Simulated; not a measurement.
# Simulated STM of Cr monolayer on Ta(110), started antiferromagnetic, part 2 of 3

Wanted: filled- and empty-state images of Cr monolayer on Ta(110), started antiferromagnetic.

Plane-wave DFT, PBE, built-in PAW (the session's first sound run).

So far, work function, upper face (eV): step 2 (relaxation) 3.94.

**3. Band densities for the images**

This step: plane-wave DFT, PBE, built-in PAW; Tersoff-Hamann images.

In the Tersoff-Hamann model the current follows the density of the states between the Fermi level and the bias, at the tip's place. That density is a faint tail, so the mesh is dense, empty bands are added and converged tightly, and narrow windows give the spectrum.

The input, input.yaml:

```yaml
crystal:
  lattice:
    - [4.6810468915, 0.0, 0.0]
    - [0.0, 3.31, 0.0]
    - [0.0, 0.0, 26.1060129824]
  atoms:
    - { symbol: Ta, position: [0.0, 0.0, 0.3255954866] }
    - { symbol: Ta, position: [0.5, 0.5, 0.3255954866] }
    - { symbol: Ta, position: [0.0, 0.5, 0.4152500596] }
    - { symbol: Ta, position: [0.5, 0.0, 0.4152500596] }
    - { symbol: Ta, position: [0.0, 0.0, 0.5047142874] }
    - { symbol: Ta, position: [0.5, 0.5, 0.5047142884] }
    - { symbol: Ta, position: [0.0, 0.5, 0.5947381881] }
    - { symbol: Ta, position: [0.5, 0.0, 0.5947381925] }
    - { symbol: Cr, position: [0.0, 0.0, 0.6748845772], spin: 3.0 }
    - { symbol: Cr, position: [0.5, 0.5, 0.6748845776], spin: -3.0 }
magnetization:
  spin_polarized: true
kpoints:
  mp_grid: { grid: [14, 18, 1] }
hamiltonian:
  xc: pbe
scf:
  occupations: { method: fermi_dirac, width: 0.05 }
  convergence: { dr2_threshold: 1.0e-09 }
  n_extra_bands: 22
efield:
  axis: 3
  dipole_correction: true
  ramp_position: 0.97
  ramp_width: 0.06
output:
  band_densities:
    - { e_range: [-0.3, 0] }
    - { e_range: [-1.0, 0] }
    - { e_range: [-2.0, 0] }
    - { e_range: [0, 0.3] }
    - { e_range: [0, 1.0] }
    - { e_range: [0, 2.0] }
    - { e_range: [-2.0, -1.8] }
    - { e_range: [-1.8, -1.6] }
    - { e_range: [-1.6, -1.4] }
    - { e_range: [-1.4, -1.2] }
    - { e_range: [-1.2, -1.0] }
    - { e_range: [-1.0, -0.8] }
    - { e_range: [-0.8, -0.6] }
    - { e_range: [-0.6, -0.4] }
    - { e_range: [-0.4, -0.2] }
    - { e_range: [-0.2, 0.0] }
    - { e_range: [0.0, 0.2] }
    - { e_range: [0.2, 0.4] }
    - { e_range: [0.4, 0.6] }
    - { e_range: [0.6, 0.8] }
    - { e_range: [0.8, 1.0] }
    - { e_range: [1.0, 1.2] }
    - { e_range: [1.2, 1.4] }
    - { e_range: [1.4, 1.6] }
    - { e_range: [1.6, 1.8] }
    - { e_range: [1.8, 2.0] }
  band_residual_tolerance: 0.0001
  dos: { projected: true, e_range: [-5, 4] }
  write_potential: true
  write_density: true
  volumetric_format: npy
```

Started as:

```
dft run input.yaml --threads 4 --pin off --max-ram 6144MiB --backend cpu --events-out ev --progress --plain --runs-dir out
```

Numbers of over 12 decimals in the logs are rounded to 6 here.

What it wrote:

```text
[...]
Crystal: 10 atoms, lattice volume = 404.493 Å³
Basis set: ecut = 420 eV, 7971 PW (Γ)
Bands: 88, of which v1, the nominal top of the filled ones, is band 66 counted from 1 (65 counted from 0)
Symmetry: 4 space group operations
k-points: 80 of 252
[...]
Starting moments: Σ|m| = 6 μB on 2 of 10 sites
[...]
SCF iter   1: F=—  HF=-86213.847522 eV  |F-HF|=—  |Δ(HF+E_count)|=         —  Δρ=4.09e-2 (↑4.09e-2 ↓4.09e-2)  dr2=1.78e2  dr2_m=3.58e-1  M=0.000 μB ∫|m|=5.367 μB  β_m=0.30  ethr=3.10e-3  p=-0.000 e·Å  D=-2.74e-7 V/Å  ΔV_dip=0.00 eV  dr2_dipole=7.46e-1  V_vac-E_F(+/−)=7.42/7.42 eV  ⟨swp⟩=8.9  Hψ=67824  notcnv=0  defer=283
[...]
SCF iter  15: F=-86208.125894 eV  HF=-86208.125894 eV  |F-HF|=2.47e-10  |Δ(HF+E_count)|=  1.31e-10  Δρ=1.05e-7 (↑1.05e-7 ↓6.63e-8)  dr2=1.41e-10  dr2_m=1.36e-11  M=-0.000 μB ∫|m|=6.859 μB  ethr=1.00e-12  p=0.076 e·Å  D=3.40e-2 V/Å  ΔV_dip=-0.89 eV  dr2_dipole=4.11e-11  V_vac-E_F(+/−)=3.90/4.79 eV  ⟨swp⟩=17.4  Hψ=73163  notcnv=0
SCF 1 converged in 15 iterations: F = -86208.125894 eV  dr2 = 1.41e-10
[...]
NSCF: frozen V_eff on 2 k-points
efield: sawtooth ramp at fractional position 0.9700 (kept from the solve that this one continues, or follows in the run), width 0.0600; the density the first Hamiltonian is built on has a dipole p = 0.076 e·Å; the dipole correction subtracts the counter field D = 3.40e-2 V/Å, which shifts the + side's vacuum level by -0.89 eV against the − side's; the planar-averaged density in the ramp window peaks in size at 5.9e-6 e/Å³
SCF converged after 15 iterations
Magnetization: -0.0000 μB (66.0000 up, 66.0000 down)
Absolute magnetization: 6.8615 μB (∫|ρ↑−ρ↓|, with the PAW one-centre terms)
[...]
Per-site moments (μB) at R_I (Å): [(-0.00123051, 1.182449), (0.00123053, 1.182449), (-0.00606853, 1.180776), (0.00606853, 1.180776), (-0.038636, 1.180776), (0.038636, 1.180776), (-0.126461, 1.100436), (0.126462, 1.100436), (2.842371, 1.100436), (-2.842372, 1.100436)]
Free energy (F): -86208.125894 eV
[...]
Internal energy: -86208.012403 eV  (E = F + TS)
E sigma→0 (E₀):  -86208.069148 eV
Entropy (-TS):   -0.113490 eV (-11.349 meV/atom)
Fermi energy:    5.399242 eV
Dipole field:    D = 0.034040 V/Å  (p = 0.076093 e·Å, saw-weighted, corrected)
Work function:   Φ+ = 3.9029 eV   Φ− = 4.7915 eV
[...]
--- Band table (eV; the first three rows and the last of 160) ---
  k-point 0 ↑: bands = [... 62 lower, 5.4769, 5.5624, 5.8153, 5.8650, 5.9357, 6.2176, 6.4545, 6.5457, ... 18 higher]
  k-point 1 ↑: bands = [... 62 lower, 5.3690, 5.4769, 5.7957, 5.8134, 5.9180, 6.1806, 6.3583, 6.5013, ... 18 higher]
  k-point 2 ↑: bands = [... 62 lower, 5.1087, 5.2969, 5.6811, 5.7421, 5.8196, 6.0755, 6.2124, 6.3451, ... 18 higher]
  k-point 79 ↓: bands = [... 62 lower, 5.1051, 5.1434, 5.4332, 5.9590, 5.9854, 6.0311, 6.0405, 6.7615, ... 18 higher]
--- Band densities, each state counted as filled ---
  window                                       electrons  max residual (eV)  cut levels
  e_range: [-0.3, 0]                 2.250000 + 2.250000             2.6e-6           0
  e_range: [-1, 0]                   8.003968 + 8.003968             3.1e-6           0
  e_range: [-2, 0]                 15.456349 + 15.456349             3.1e-6           0
  e_range: [0, 0.3]                  1.837302 + 1.837302             9.0e-6           0
  e_range: [0, 1]                    4.603175 + 4.603175             5.0e-5           0
  e_range: [0, 2]                    9.253968 + 9.253968             5.0e-5           0
  e_range: [-2, -1.8]                0.615079 + 0.615079             3.1e-6           0
  e_range: [-1.8, -1.6]              1.773810 + 1.773810             2.9e-6           0
  e_range: [-1.6, -1.4]              1.912698 + 1.912698             2.7e-6           0
  e_range: [-1.4, -1.2]              1.734127 + 1.734127             2.6e-6           0
  e_range: [-1.2, -1]                1.416667 + 1.416667             2.4e-6           0
  e_range: [-1, -0.8]                1.793651 + 1.793651             2.6e-6           0
  e_range: [-0.8, -0.6]              1.678571 + 1.678571             2.2e-6           0
  e_range: [-0.6, -0.4]              1.496032 + 1.496032             2.1e-6           0
  e_range: [-0.4, -0.2]              1.507937 + 1.507937             3.1e-6           0
  e_range: [-0.2, 0]                 1.527778 + 1.527778             2.6e-6           0
  e_range: [0, 0.2]                  1.246032 + 1.246032             7.0e-6           0
  e_range: [0.2, 0.4]                1.027778 + 1.027778             9.0e-6           0
  e_range: [0.4, 0.6]                1.063492 + 1.063492             3.3e-5           0
  e_range: [0.6, 0.8]                0.710317 + 0.710317             5.0e-5           0
  e_range: [0.8, 1]                  0.555556 + 0.555556             4.6e-5           0
  e_range: [1, 1.2]                  0.523810 + 0.523810             3.5e-5           0
  e_range: [1.2, 1.4]                1.039683 + 1.039683             3.5e-5           0
  e_range: [1.4, 1.6]                1.210317 + 1.210317             4.8e-5           0
  e_range: [1.6, 1.8]                0.797619 + 0.797619             4.2e-5           0
  e_range: [1.8, 2]                  1.079365 + 1.079365             4.6e-5           0
```

Run time: 4.7 min. Hardware: 4 threads of Arm Neoverse V2, shared host; peak memory 5.3 GiB.

In the SCF lines HF is the Harris–Foulkes energy and dr2 the Hartree energy of the density residual, in eV; the loop may stop once dr2 is under the threshold and the program's other checks hold. Hψ counts applications of the Hamiltonian.

This step gave:

```yaml
energy_at_zero_smearing: -86208.0691 eV
work_function_upper_face: 3.903 eV
work_function_lower_face: 4.792 eV
dipole_along_the_normal: 0.07609 e·Å
decay_constant_at_minus_0p3_v: 1.107 Å⁻¹
decay_constant_at_minus_1_v: 1.102 Å⁻¹
decay_constant_at_minus_2_v: 1.131 Å⁻¹
decay_constant_at_plus_0p3_v: 0.9994 Å⁻¹
decay_constant_at_plus_1_v: 0.9562 Å⁻¹
decay_constant_at_plus_2_v: 0.8579 Å⁻¹
step_between_the_vacuum_levels: -0.8886 eV
```

Tip height over the top atom over a1 and a2. Constant current at the density 1.496e-03 e/Å^3, sample bias +2 V.

Values in Å, 22 rows by 16 columns, each cell a mean:
```
3.513 3.512 3.509 3.505 3.500 3.495 3.490 3.486 3.484 3.486 3.490 3.495 3.500 3.505 3.509 3.512
3.512 3.511 3.508 3.505 3.500 3.496 3.491 3.487 3.486 3.487 3.491 3.496 3.500 3.505 3.508 3.511
3.509 3.508 3.506 3.504 3.500 3.497 3.493 3.491 3.490 3.491 3.493 3.497 3.500 3.504 3.506 3.508
3.506 3.506 3.504 3.503 3.500 3.498 3.496 3.494 3.493 3.494 3.496 3.498 3.500 3.503 3.504 3.506
3.502 3.502 3.502 3.501 3.500 3.499 3.499 3.498 3.498 3.498 3.499 3.499 3.500 3.501 3.502 3.502
3.498 3.498 3.499 3.499 3.500 3.501 3.501 3.502 3.502 3.502 3.501 3.501 3.500 3.499 3.499 3.498
3.494 3.495 3.496 3.498 3.500 3.503 3.504 3.506 3.506 3.506 3.504 3.503 3.500 3.498 3.496 3.495
3.490 3.491 3.494 3.497 3.500 3.504 3.506 3.508 3.509 3.508 3.506 3.504 3.500 3.497 3.494 3.491
3.487 3.488 3.491 3.496 3.500 3.505 3.508 3.511 3.512 3.511 3.508 3.505 3.500 3.496 3.491 3.488
3.484 3.486 3.490 3.495 3.500 3.505 3.509 3.512 3.513 3.512 3.509 3.505 3.500 3.495 3.490 3.486
3.484 3.485 3.489 3.495 3.500 3.506 3.510 3.512 3.513 3.512 3.510 3.506 3.500 3.495 3.489 3.485
3.484 3.486 3.490 3.495 3.500 3.505 3.509 3.512 3.513 3.512 3.509 3.505 3.500 3.495 3.490 3.486
3.487 3.488 3.491 3.496 3.500 3.505 3.508 3.511 3.512 3.511 3.508 3.505 3.500 3.496 3.491 3.488
3.490 3.491 3.494 3.496 3.500 3.504 3.506 3.508 3.509 3.508 3.506 3.504 3.500 3.496 3.494 3.491
3.493 3.494 3.496 3.498 3.500 3.503 3.504 3.506 3.506 3.506 3.504 3.503 3.500 3.498 3.496 3.494
3.498 3.498 3.499 3.499 3.500 3.501 3.502 3.502 3.502 3.502 3.502 3.501 3.500 3.499 3.499 3.498
3.502 3.502 3.502 3.501 3.500 3.499 3.499 3.498 3.498 3.498 3.499 3.499 3.500 3.501 3.502 3.502
3.506 3.506 3.504 3.503 3.500 3.498 3.496 3.495 3.494 3.495 3.496 3.498 3.500 3.503 3.504 3.506
3.509 3.508 3.506 3.504 3.500 3.497 3.494 3.491 3.490 3.491 3.494 3.497 3.500 3.504 3.506 3.508
3.512 3.510 3.508 3.505 3.500 3.496 3.492 3.488 3.487 3.488 3.492 3.496 3.500 3.505 3.508 3.510
3.513 3.512 3.509 3.505 3.500 3.495 3.490 3.486 3.484 3.486 3.490 3.495 3.500 3.505 3.509 3.512
3.513 3.512 3.510 3.506 3.500 3.495 3.489 3.485 3.484 3.485 3.489 3.495 3.500 3.506 3.510 3.512
```
Columns: a1 from 0 to 0.938; rows upwards: a2 from 0 to 0.958.

Tip height over the top atom over a1 and a2. Constant current at the density 1.496e-03 e/Å^3, sample bias +2 V, tip polarisation 0.4 along the up spin.

Ten even steps from '0' (3.476 Å) to '9' (3.529 Å):
```
9987654333456789
9987654333456789
8877654333456778
7776544333445677
6665544333445566
5554443333344455
4444333333333444
2233333333333332
1122333333333221
0012233333332210
0001233333332100
0001233333332100
0001233333332100
0012233333332210
1122333333333221
2233333333333332
4444333333333444
5554443333344455
6665544333445566
7776544333445677
8877654333456778
9987654333456789
9987654333456789
9997654323456799
```
Columns: a1 from 0 to 0.938; rows upwards: a2 from 0 to 0.958.

Tip height over the top atom over a1 and a2. Constant current at the density 7.741e-05 e/Å^3, sample bias -0.3 V, tip polarisation 0.4 along the up spin.

Values in Å, 22 rows by 16 columns, each cell a mean:
```
3.55 3.55 3.55 3.54 3.53 3.51 3.48 3.46 3.46 3.46 3.48 3.51 3.53 3.54 3.55 3.55
3.55 3.55 3.55 3.54 3.53 3.51 3.48 3.46 3.45 3.46 3.48 3.51 3.53 3.54 3.55 3.55
3.55 3.55 3.55 3.54 3.52 3.50 3.48 3.46 3.45 3.46 3.48 3.50 3.52 3.54 3.55 3.55
3.55 3.55 3.54 3.53 3.52 3.49 3.47 3.45 3.44 3.45 3.47 3.49 3.52 3.53 3.54 3.55
3.55 3.55 3.54 3.53 3.51 3.49 3.46 3.44 3.43 3.44 3.46 3.49 3.51 3.53 3.54 3.55
3.54 3.54 3.54 3.53 3.51 3.48 3.45 3.43 3.42 3.43 3.45 3.48 3.51 3.53 3.54 3.54
3.54 3.54 3.53 3.52 3.50 3.48 3.45 3.42 3.41 3.42 3.45 3.48 3.50 3.52 3.53 3.54
3.54 3.54 3.53 3.52 3.50 3.47 3.44 3.41 3.40 3.41 3.44 3.47 3.50 3.52 3.53 3.54
3.54 3.54 3.53 3.52 3.49 3.47 3.43 3.41 3.40 3.41 3.43 3.47 3.49 3.52 3.53 3.54
3.54 3.54 3.53 3.51 3.49 3.46 3.43 3.40 3.39 3.40 3.43 3.46 3.49 3.51 3.53 3.54
3.54 3.54 3.53 3.51 3.49 3.46 3.43 3.40 3.39 3.40 3.43 3.46 3.49 3.51 3.53 3.54
3.54 3.54 3.53 3.51 3.49 3.46 3.43 3.40 3.39 3.40 3.43 3.46 3.49 3.51 3.53 3.54
3.54 3.54 3.53 3.52 3.49 3.46 3.43 3.41 3.40 3.41 3.43 3.46 3.49 3.52 3.53 3.54
3.54 3.54 3.53 3.52 3.50 3.47 3.44 3.41 3.40 3.41 3.44 3.47 3.50 3.52 3.53 3.54
3.54 3.54 3.53 3.52 3.50 3.47 3.45 3.42 3.41 3.42 3.45 3.47 3.50 3.52 3.53 3.54
3.54 3.54 3.54 3.53 3.51 3.48 3.45 3.43 3.42 3.43 3.45 3.48 3.51 3.53 3.54 3.54
3.55 3.54 3.54 3.53 3.51 3.49 3.46 3.44 3.43 3.44 3.46 3.49 3.51 3.53 3.54 3.54
3.55 3.55 3.54 3.53 3.52 3.49 3.47 3.45 3.44 3.45 3.47 3.49 3.52 3.53 3.54 3.55
3.55 3.55 3.55 3.54 3.52 3.50 3.48 3.46 3.45 3.46 3.48 3.50 3.52 3.54 3.55 3.55
3.55 3.55 3.55 3.54 3.53 3.50 3.48 3.46 3.45 3.46 3.48 3.50 3.53 3.54 3.55 3.55
3.55 3.55 3.55 3.54 3.53 3.51 3.48 3.46 3.46 3.46 3.48 3.51 3.53 3.54 3.55 3.55
3.55 3.55 3.55 3.54 3.53 3.51 3.48 3.47 3.46 3.47 3.48 3.51 3.53 3.54 3.55 3.55
```
Columns: a1 from 0 to 0.938; rows upwards: a2 from 0 to 0.958.

Tip height over the top atom over a1 and a2. Constant current at the density 2.508e-04 e/Å^3, sample bias -1 V.

Ten even steps from '_' (3.490 Å) to '@' (3.505 Å):
```
__..==##@@@@%%******%%@@@@##==..
__..==##@@@@%%******%%@@@@##==..
..::++##@@@@##**++**##@@@@##++::
..--++%%@@@@##**==**##@@@@%%++--
::--**%%@@@@##++--++##@@@@%%**--
--==**%%@@%%**==--==**%%@@%%**==
--++##@@@@%%**--::--**%%@@@@##++
==**##@@@@%%++--..--++%%@@@@##**
++**##@@@@##++::..::++##@@@@##**
****%%@@@@##==..__..==##@@@@%%**
****%%@@@@##==..__..==##@@@@%%**
****%%@@@@##==..__..==##@@@@%%**
****%%@@@@##==..__..==##@@@@%%**
****%%@@@@##==..__..==##@@@@%%**
++**##@@@@##++::..::++##@@@@##**
==**##@@@@%%++--..--++%%@@@@##**
--++##@@@@%%**--::--**%%@@@@##++
--==**%%@@%%**==--==**%%@@%%**==
::--**%%@@@@##++--++##@@@@%%**--
..--++%%@@@@##**==**##@@@@%%++--
..::++##@@@@##**++**##@@@@##++::
__..==##@@@@%%******%%@@@@##==..
__..==##@@@@%%******%%@@@@##==..
__..==##@@@@%%******%%@@@@##==..
```
Columns: a1 from 0 to 0.938; rows upwards: a2 from 0 to 0.958.

Density over a1 and a2. Constant height 3.5 Å over the top atom, sample bias +0.3 V, tip polarisation 0.4 along the up spin.

Ten even steps from '_' (1.47 × 1e-4 e/Å³) to '@' (1.95 × 1e-4 e/Å³):
```
@@@@%%##++==::..__..::==++##%%@@
@@@@%%##++==::..__..::==++##%%@@
@@@@%%##++--::..__..::--++##%%@@
@@%%%%##++--::..__..::--++##%%%%
%%%%##**++--::______::--++**##%%
%%%%##**==--..______..--==**##%%
######**==--..______..--==**####
####**++==::..______..::==++**##
####**++==::..______..::==++**##
******++==::..______..::==++****
******++--::..______..::--++****
******++--::..______..::--++****
******++--::..______..::--++****
******++==::..______..::==++****
####**++==::..______..::==++**##
####**++==::..______..::==++**##
######**==--..______..--==**####
%%%%##**==--..______..--==**##%%
%%%%##**++--::______::--++**##%%
@@%%%%##++--::..__..::--++##%%%%
@@@@%%##++--::..__..::--++##%%@@
@@@@%%##++==::..__..::==++##%%@@
@@@@%%##++==::..__..::==++##%%@@
@@@@%%##++==::..__..::==++##%%@@
```
Columns: a1 from 0 to 0.938; rows upwards: a2 from 0 to 0.958.

The local density of states 4 A over the top atom by energy, zero at the Fermi level; values in e/(Å³ eV):

```
energy (eV)  mean over the cell  over the first top atom  over the second top atom  over Cr (atom 9)  over Ta (atom 7)
      -1.90              6.4e-6                   6.4e-6                    6.4e-6            6.4e-6            6.6e-6
      -1.70              2.0e-5                   1.8e-5                    1.8e-5            1.8e-5            2.1e-5
      -1.50              1.5e-5                   1.3e-5                    1.3e-5            1.3e-5            1.6e-5
      -1.30              1.5e-5                   1.3e-5                    1.3e-5            1.3e-5            1.6e-5
      -1.10              2.8e-5                   2.6e-5                    2.6e-5            2.6e-5            2.9e-5
      -0.90              1.8e-4                   1.8e-4                    1.8e-4            1.8e-4            1.8e-4
      -0.70              6.1e-5                   6.0e-5                    6.0e-5            6.0e-5            6.1e-5
      -0.50              2.7e-5                   2.5e-5                    2.5e-5            2.5e-5            2.8e-5
      -0.30              7.1e-5                   6.9e-5                    6.9e-5            6.9e-5            7.1e-5
      -0.10              8.6e-5                   8.2e-5                    8.2e-5            8.2e-5            8.7e-5
       0.10              1.3e-4                   1.3e-4                    1.3e-4            1.3e-4            1.3e-4
       0.30              3.5e-4                   3.6e-4                    3.6e-4            3.6e-4            3.5e-4
       0.50              5.3e-4                   5.4e-4                    5.4e-4            5.4e-4            5.2e-4
       0.70              2.1e-4                   2.1e-4                    2.1e-4            2.1e-4            2.1e-4
       0.90              1.8e-4                   1.8e-4                    1.8e-4            1.8e-4            1.8e-4
       1.10              2.0e-4                   2.0e-4                    2.0e-4            2.0e-4            2.0e-4
       1.30              1.3e-4                   1.2e-4                    1.2e-4            1.2e-4            1.5e-4
       1.50              2.4e-4                   2.4e-4                    2.4e-4            2.4e-4            2.3e-4
       1.70              3.7e-4                   3.8e-4                    3.8e-4            3.8e-4            3.6e-4
       1.90              8.6e-4                   8.8e-4                    8.8e-4            8.8e-4            8.3e-4
```

Spin polarisation of the vacuum states at 4 A against energy, zero at the Fermi level:

```
energy (eV)  mean over the cell  over the first top atom  over the second top atom  over Cr (atom 9)  over Ta (atom 7)
      -1.90             -2.0e-6                    0.112                    -0.112             0.112             0.189
      -1.70             -2.9e-7                   -0.290                     0.290            -0.290           -0.0641
      -1.50             -2.2e-7                   -0.287                     0.287            -0.287             0.138
      -1.30              1.9e-7                  -0.0574                    0.0574           -0.0574             0.293
      -1.10              6.4e-8                   0.0183                   -0.0183            0.0183             0.164
      -0.90              3.0e-7                    0.110                    -0.110             0.110            0.0638
      -0.70              9.9e-7                    0.179                    -0.179             0.179            0.0775
      -0.50              3.3e-7                    0.272                    -0.272             0.272             0.191
      -0.30              1.6e-7                    0.433                    -0.433             0.433             0.372
      -0.10              9.9e-8                    0.321                    -0.321             0.321             0.126
       0.10              3.2e-7                    0.288                    -0.288             0.288             0.169
       0.30             -2.6e-7                    0.283                    -0.283             0.283             0.198
       0.50             -1.6e-7                    0.301                    -0.301             0.301             0.241
       0.70             -4.0e-7                    0.356                    -0.356             0.356             0.287
       0.90             -5.1e-7                    0.221                    -0.221             0.221            0.0249
       1.10             -3.0e-7                    0.155                    -0.155             0.155           -0.0590
       1.30             -2.4e-6                   0.0289                   -0.0289            0.0289            -0.372
       1.50             -2.5e-6                  0.00903                  -0.00903           0.00903            -0.134
       1.70              2.0e-6                   -0.266                     0.266            -0.266            -0.261
       1.90             -1.6e-7                   -0.287                     0.287            -0.287            -0.254
```

(Part 2 of 3 ends here.)

[Logs are printed without paths, hosts, clocks, repeated set-up lines and the standing remarks that a program may print on its own settings, such as how far it seeks lower states.]

[Hosts, paths, dates, database ids (printed as entryN), source tags and the programs' standing remarks are cut or masked in the printed files.]
